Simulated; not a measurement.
# Phonon-limited resistivity of PdPt in the L11 ordering

How good a conductor is PdPt in the L11 ordering when only phonons scatter, and how much computing does the answer need?

Calculated with an electronic-structure code; DFT PBEsol, scalar-relativistic, plane waves, PAW.

This is a report of a sequence of runs, with most program output left out.

The structure was built from a prototype and need not be the compound's stable phase.

**1. The starting structure**

Symmetry: R-3m, No. 166, trigonal system. The conventional cell has a = 2.761 Å, b = 2.761 Å, c = 13.528 Å, α = 90.00°, β = 90.00°, γ = 120.00°. Pd has 6 Pt at 2.76 Å and 6 Pd at 2.76 Å nearest. Nearest to Pt lie 6 Pd at 2.76 Å and 6 Pt at 2.76 Å. Farther neighbours are not listed.

Structure file:

```cif
data_structure
_symmetry_space_group_name_H-M 'P 1'
_symmetry_Int_Tables_number 1
_cell_length_a 4.7827
_cell_length_b 4.7827
_cell_length_c 4.7827
_cell_angle_alpha 33.557
_cell_angle_beta 33.557
_cell_angle_gamma 33.557
_cell_volume 29.78
loop_
_atom_site_label
_atom_site_type_symbol
_atom_site_fract_x
_atom_site_fract_y
_atom_site_fract_z
_atom_site_occupancy
Pd1 Pd 0.00000 0.00000 0.00000 1
Pt2 Pt 0.50000 0.50000 0.50000 1
```

**2. Relaxing cell and atoms**

The structure is brought to rest under this functional.

Input file input.yaml:

```yaml
crystal:
  lattice:
    - [3.90506, 1.95253, 1.95253]
    - [1.95253, 3.90506, 1.95253]
    - [1.95253, 1.95253, 3.90506]
  atoms:
    - { symbol: Pd, position: [0.0, 0.0, 0.0] }
    - { symbol: Pt, position: [0.5, 0.5, 0.5] }
kpoints:
  mp_grid: { grid: [12, 12, 12] }
hamiltonian:
  xc: pbesol
scf:
  occupations: { method: gaussian, width: 0.1 }
output:
  forces: true
  stress: true
  eigenvalues: true
  write_density: true
  write_potential: true
  elf: true
  volumetric_format: npy
relax:
  adjacent_minimum: "off"
  f_tol: 0.005
  max_steps: 80
  cell: { stress_tol: 0.05 }
```

Run with:

```sh
dft run input.yaml --threads 4 --pin off --max-ram 8192MiB --backend cpu --events-out ev --progress --plain --runs-dir out
```

Elapsed: 9 s, on 4 threads of Arm Neoverse V2, shared host; peak memory 0.42 GiB; 33 s of CPU time.

Step by step:

| step | energy less that of the first step (eV) | largest force component (eV/Å) | pressure (GPa) | volume (Å³) |
| --- | --- | --- | --- | --- |
| 1 | 0.0000 | 0.0000 | -2.34 | 29.78 |
| 2 | 0.0007 | 0.0000 | 3.37 | 29.10 |
| 3 | -0.0030 | 0.0000 | -0.04 | 29.49 |
| 4 | -0.0031 | 0.0000 | 0.13 | 29.47 |
| 5 | -0.0031 | 0.0000 | 0.00 | 29.49 |
| 6* | -0.0030 | 0.0000 | 0.01 | 29.49 |

Relaxation steps marked * repeat the geometry before them on a plane-wave basis chosen anew for their cell, so energy and pressure can jump there. Relaxation step 2 was tried and not accepted.

Forces are held to the 12 operations that the run works with; a distortion that breaks them can't arise in this run.

```csv
"conventional cell, symmetrised",before,after,change
a (Å),2.761,2.744,-0.6 %
b (Å),2.761,2.744,-0.6 %
c (Å),13.528,13.565,+0.3 %
volume (Å³/atom),14.89,14.75,-1.0 %
```

The relaxed structure:

```cif
data_structure
_symmetry_space_group_name_H-M 'P 1'
_symmetry_Int_Tables_number 1
_cell_length_a 4.7913
_cell_length_b 4.7913
_cell_length_c 4.7913
_cell_angle_alpha 33.283
_cell_angle_beta 33.283
_cell_angle_gamma 33.283
_cell_volume 29.49
loop_
_atom_site_label
_atom_site_type_symbol
_atom_site_fract_x
_atom_site_fract_y
_atom_site_fract_z
_atom_site_occupancy
Pd1 Pd 0.00000 0.00000 0.00000 1
Pt2 Pt 0.50000 0.50000 0.50000 1
```

Numbers from this step:

```yaml
pressure: 0.005087 GPa
volume_per_atom: 14.75 Å³
metallic_on_mesh: yes
gap_on_the_k_mesh: 0 eV
```

Valence density in the ac plane of the conventional cell at fractional y = 0.000, with atoms of Pd and Pt within 0.2 Å of it. It is the smooth field of the valence electrons, not physical close to the nuclei.

Values in e/Å³, 24 rows by 14 columns, each cell a mean:
```
10  9  7  3  1  1  0  0  0  1  2  4  7  9
 1  1  1  1  0  0  0  0  0  0  0  1  1  1
 0  0  0  0  0  0  1  1  1  0  0  0  0  0
 0  0  0  1  1  1  2  2  2  1  1  0  0  0
 0  0  0  0  1  1  1  1  1  1  1  0  0  0
 0  0  0  0  0  0  0  0  0  0  0  0  0  0
 0  0  0  0  0  0  1  1  0  0  0  0  0  0
 0  0  0  0  1  1  1  2  1  1  1  0  0  0
 0  0  0  0  1  1  1  1  1  1  1  0  0  0
 0  0  0  0  0  0  0  0  0  0  0  0  0  0
 3  3  2  1  1  0  0  0  0  0  1  1  2  3
10 10  7  4  2  1  0  0  0  1  2  5  8 10
 9  8  6  3  1  1  0  0  0  1  2  4  6  8
 2  1  1  1  0  0  0  0  0  0  0  1  1  1
 0  0  0  0  0  0  0  0  0  0  0  0  0  0
 0  0  0  0  1  1  1  2  1  1  1  0  0  0
 0  0  0  0  1  1  1  1  1  1  1  0  0  0
 0  0  0  0  0  0  0  0  0  0  0  0  0  0
 0  0  0  0  0  1  1  1  1  0  0  0  0  0
 0  0  0  1  1  1  2  2  2  1  1  0  0  0
 0  0  0  0  1  1  1  1  1  1  1  0  0  0
 0  0  0  0  0  0  0  0  0  0  0  0  0  0
 3  3  2  1  1  0  0  0  0  0  1  1  2  3
12 11  9  5  2  1  0  0  0  1  2  5  9 12
```
Columns run along a (2.7 Å), rows up along c (13.6 Å), edges of the conventional cell, whose origin can differ from the input's. Atoms in or near the plane, at fractional coordinates: Pd at (0.00, 0.00), Pt at (0.00, 0.50).

ELF in the ac plane of the conventional cell at fractional y = 0.000, with atoms of Pd and Pt within 0.2 Å of it. It is the smooth field of the valence electrons, not physical close to the nuclei.

Values, 24 rows by 14 columns, each cell a mean:
```
0.43 0.46 0.49 0.46 0.35 0.25 0.20 0.20 0.21 0.26 0.38 0.47 0.49 0.45
0.32 0.32 0.29 0.25 0.22 0.21 0.21 0.22 0.21 0.21 0.23 0.26 0.29 0.32
0.22 0.23 0.23 0.24 0.26 0.28 0.30 0.30 0.30 0.28 0.25 0.24 0.23 0.23
0.26 0.26 0.26 0.27 0.31 0.37 0.41 0.43 0.41 0.36 0.30 0.27 0.26 0.26
0.23 0.24 0.25 0.26 0.30 0.34 0.37 0.38 0.37 0.34 0.30 0.26 0.24 0.23
0.16 0.17 0.19 0.21 0.24 0.25 0.27 0.27 0.27 0.25 0.23 0.21 0.19 0.17
0.15 0.15 0.17 0.18 0.21 0.23 0.24 0.24 0.23 0.22 0.20 0.18 0.16 0.15
0.19 0.19 0.19 0.23 0.28 0.34 0.38 0.39 0.37 0.33 0.26 0.21 0.19 0.19
0.22 0.21 0.20 0.21 0.25 0.31 0.36 0.38 0.35 0.30 0.24 0.20 0.21 0.22
0.26 0.26 0.25 0.24 0.22 0.21 0.21 0.21 0.21 0.21 0.22 0.24 0.26 0.26
0.46 0.45 0.43 0.37 0.30 0.26 0.24 0.23 0.24 0.26 0.32 0.39 0.44 0.46
0.66 0.66 0.64 0.56 0.42 0.32 0.28 0.29 0.28 0.33 0.45 0.58 0.65 0.66
0.64 0.63 0.60 0.52 0.39 0.30 0.27 0.27 0.27 0.31 0.42 0.54 0.61 0.63
0.37 0.37 0.35 0.31 0.27 0.24 0.22 0.21 0.22 0.24 0.28 0.32 0.35 0.37
0.25 0.24 0.23 0.22 0.21 0.22 0.23 0.24 0.23 0.22 0.21 0.22 0.24 0.24
0.21 0.20 0.20 0.21 0.27 0.34 0.40 0.42 0.39 0.33 0.26 0.21 0.20 0.21
0.18 0.18 0.18 0.21 0.25 0.30 0.33 0.34 0.33 0.30 0.25 0.21 0.18 0.18
0.15 0.15 0.17 0.18 0.20 0.22 0.23 0.23 0.23 0.22 0.20 0.18 0.16 0.15
0.18 0.19 0.21 0.23 0.26 0.28 0.29 0.30 0.29 0.27 0.25 0.23 0.20 0.19
0.25 0.25 0.26 0.28 0.32 0.37 0.40 0.41 0.39 0.35 0.30 0.26 0.25 0.25
0.26 0.26 0.26 0.27 0.30 0.35 0.39 0.41 0.38 0.34 0.29 0.26 0.26 0.26
0.22 0.22 0.22 0.23 0.24 0.25 0.26 0.27 0.26 0.25 0.24 0.23 0.22 0.22
0.40 0.39 0.36 0.31 0.24 0.21 0.20 0.20 0.20 0.21 0.26 0.32 0.37 0.40
0.35 0.42 0.49 0.49 0.39 0.27 0.21 0.20 0.21 0.29 0.42 0.50 0.48 0.40
```
Columns run along a (2.7 Å), rows up along c (13.6 Å), edges of the conventional cell, whose origin can differ from the input's. Atoms in or near the plane, at fractional coordinates: Pd at (0.00, 0.00), Pt at (0.00, 0.50).

Electrostatic potential energy in the ac plane of the conventional cell at fractional y = 0.000, with atoms of Pd and Pt within 0.2 Å of it. With pseudopotentials it is smooth inside the atoms' cores, unlike the true potential.

Ten even steps from '0' (-47 eV) to '9' (25 eV), each cell a mean:
```
11357899986421
77889999999887
99999988899999
99987655568999
99998766678999
99999999999999
99999988999999
99998766678999
99998777788999
99999999999999
44578999998654
00025899974100
00136899985210
66789999999876
99999998999999
99998766678999
99998777788999
99999999999999
99999888899999
99987655568999
99998766678999
99999999999999
55678999998765
00246899986310
```
Columns run along a (2.7 Å; values clipped at the 3rd and 97th percentile), rows up along c (13.6 Å), edges of the conventional cell, whose origin can differ from the input's. Atoms in or near the plane, at fractional coordinates: Pd at (0.00, 0.00), Pt at (0.00, 0.50).

The largest force is now zero by symmetry and the largest stress component 0.0051 GPa.

**3. Tight relaxation**

No force is left; the cell is relaxed once more with another smearing and tight thresholds.

Input file input.yaml:

```yaml
crystal:
  lattice:
    - [3.904282616, 1.9638031818, 1.9638031818]
    - [1.9638031818, 3.904282616, 1.9638031818]
    - [1.9638031818, 1.9638031818, 3.904282616]
  atoms:
    - { symbol: Pd, position: [0.0, 0.0, 0.0] }
    - { symbol: Pt, position: [0.5, 0.5, 0.5] }
kpoints:
  mp_grid: { grid: [12, 12, 12] }
hamiltonian:
  xc: pbesol
scf:
  occupations: { method: methfessel_paxton, width: 0.2 }
output:
  forces: true
  stress: true
  eigenvalues: true
relax:
  adjacent_minimum: "off"
  f_tol: 0.001
  max_steps: 60
  cell: { stress_tol: 0.01 }
```

Wall time 6.5 s (4 threads); peak memory 0.41 GiB.

Little changed from the start: no atom moved by 0.005 Å and no cell edge by 0.1 %.

This step gave:

| Property | Result |
| --- | --- |
| pressure | 6.77e-4 GPa |
| volume per atom | 14.74 Å³ |

The largest force is now zero by symmetry and the largest stress component 6.8e-4 GPa, small enough for phonons.

**4. Lattice stability: q 2×2×2, k 6×6×6**

Before any scattering is computed, the phonons show whether the structure is a minimum.

Input file input.yaml:

```yaml
crystal:
  lattice:
    - [3.9029320434, 1.9621310744, 1.9621310744]
    - [1.9621310744, 3.9029320434, 1.9621310744]
    - [1.9621310744, 1.9621310744, 3.9029320434]
  atoms:
    - { symbol: Pd, position: [0.0, 0.0, 0.0] }
    - { symbol: Pt, position: [0.5, 0.5, 0.5] }
kpoints:
  mp_grid: { grid: [6, 6, 6] }
hamiltonian:
  xc: pbesol
scf:
  occupations: { method: methfessel_paxton, width: 0.2 }
output:
  eigenvalues: true
phonons:
  method: dfpt
  qmesh: [2, 2, 2]
  temperatures: { t_max: 1000, t_step: 50 }
  qpath:
    path:
      - [[0.0, 0.0, 0.0], [0.5, 0.5, 0.5], [0.81283925, 0.18716075, 0.5]]
      - [[0.5, -0.18716075, 0.18716075], [0.5, 0.0, 0.0], [0.0, 0.0, 0.0], [0.34358038, -0.34358038, 0.0]]
      - [[0.65641962, 0.0, 0.34358038], [0.5, 0.0, 0.5], [0.0, 0.0, 0.0]]
    npoints: 10
```

Wall time 24 s (4 threads); peak memory 0.65 GiB; 91 s of CPU time.

Numbers from this step:

```
zero point energy                                                              : 0.05679 eV/cell
share of imaginary modes in the plain interpolation between solved wavevectors : 0
highest frequency, solved or plainly interpolated                              : 239.4 cm⁻¹
Debye temperature (second moment)                                              : 295 K
```

Solved on the 2×2×2 mesh alone; all other wavevectors are interpolated. Phonon branches along the path, in cm⁻¹:

```csv
point,branch 1,branch 2,branch 3,branch 4,branch 5,branch 6
Γ,0,0,0,117,117,223
halfway,30,30,80,104,104,208
T,56,56,82,82,129,182
halfway,107,121,126,140,189,189
H2,131,146,168,190,203,216
jump to H0,131,146,168,190,203,216
halfway,130,139,174,175,189,221
L,130,136,144,165,192,230
halfway,80,91,132,139,180,203
Γ,0,0,0,117,117,223
halfway,81,112,147,155,190,200
S0,131,146,169,193,202,214
jump to S2,131,146,169,193,202,214
halfway,123,139,155,174,208,233
F,119,121,159,159,214,239
halfway,81,83,138,143,176,207
Γ,0,0,0,117,117,223
```

Lowest modes at the softest wavevector of the mesh. Modes at q = (0.500, 0.500, 0.500), with each element's share of the kinetic energy:

```
mode  frequency (cm⁻¹)  Pd %  Pt %
   1              55.6     0   100
   2              55.6     0   100
   3              82.3   100     0
   4              82.3   100     0
   5             129.2     0   100
   6             182.3   100     0
```

Displacements in mode 2 (55.6 cm⁻¹), the largest set to 1, in the home cell (x, y, z of the real part, then of the imaginary part):
```
Pd1  0.00  0.00  0.00  0.00  0.00  0.00
Pt2 -0.63 -0.37  1.00 -0.47  0.56 -0.09
```

Displacements in mode 6 (182.3 cm⁻¹), the largest set to 1, in the home cell:
```
Pd1 1.00 1.00 1.00
Pt2 0.00 0.00 0.00
```

Among the solved wavevectors the lowest mode, translations apart, is 55.6 cm⁻¹, so these are real on this k mesh.

**5. Coupling and resistivity: q 2×2×2, k 6×6×6, scattering 12×12×12**

A first run on coarse meshes.

Edit input.yaml of step 4 so:

```diff
@@ -26 +26,5 @@
     npoints: 10
+  electrical_resistivity:
+    mesh: [12, 12, 12]
+    temperatures: [20.0, 50.0, 77.0, 100.0, 150.0, 200.0, 300.0, 400.0, 600.0, 800.0]
+  electron_occupations: "off"
```

Run time: 2.6 min. Hardware: 4 threads; peak memory 1.4 GiB; 9.8 min of CPU time.

Numbers from this step:

- resistivity at 300 K: 7.004 μΩ cm, mean of the axes
- coupling constant λ: 0.305
- density of states at the Fermi level: 1.689 states/eV a spin and cell
- log mean phonon energy ħω_log: 14.92 meV
- transport coupling constant λ_tr: 0.3507, 0.3507, 0.3507 (xx, yy, zz)
- Drude plasma energy: 7.492, 7.492, 7.492 eV (xx, yy, zz)
- resistivity times mean free path: 4.564, 4.564, 4.564 × 10⁻¹⁶ Ω m² (xx, yy, zz)
- second-moment phonon energy ħω₂: 16.89 meV, from the broadened α²F curve
- coupling λ by branch: 0.0934, 0.0715, 0.0514, 0.0428, 0.0283, 0.0176 (branches by rank of frequency)

Resistivity, by row:

```
T (K)  ρ_xx (μΩ cm)      ρ_yy      ρ_zz  ρ by Ziman's lowest order, mean  ρ by relaxation times, mean  within 2 % of the coarser mesh
   20      0.008329  0.008329  0.008329                          0.01988                     0.009764                              no
   50        0.3296    0.3296    0.3296                           0.4591                       0.3274                              no
   77         1.012     1.012     1.012                            1.198                        0.985                              no
  100         1.677     1.677     1.677                            1.882                        1.627                              no
  150         3.097     3.097     3.097                            3.351                        3.004                              no
  200         4.442     4.442     4.442                            4.773                        4.312                              no
  300         7.004     7.004     7.004                            7.534                        6.806                              no
  400         9.466     9.466     9.466                            10.23                        9.205                              no
  600         14.13     14.13     14.13                             15.5                        13.77                              no
  800         18.37     18.37     18.37                            20.57                        17.95                              no
```

Some states were left unconverged by the eigensolver. By its own test the run is not converged in the mesh. λ = 0.305 and 7.00 μΩ cm at 300 K. The run's own test puts 57 % between its two finest meshes on the component of the resistivity at 300 K that moves most, so it is not converged. By the run's own test λ moves by 8 % between its two finest scattering meshes.

(Part 1 of 2 ends here.)

[Logs are printed without paths, hosts, clocks, repeated set-up lines and the standing remarks that a program may print on its own settings, such as how far it seeks lower states.]

[Hosts, paths, dates, database ids (printed as entryN), source tags and the programs' standing remarks are cut or masked in the printed files.]
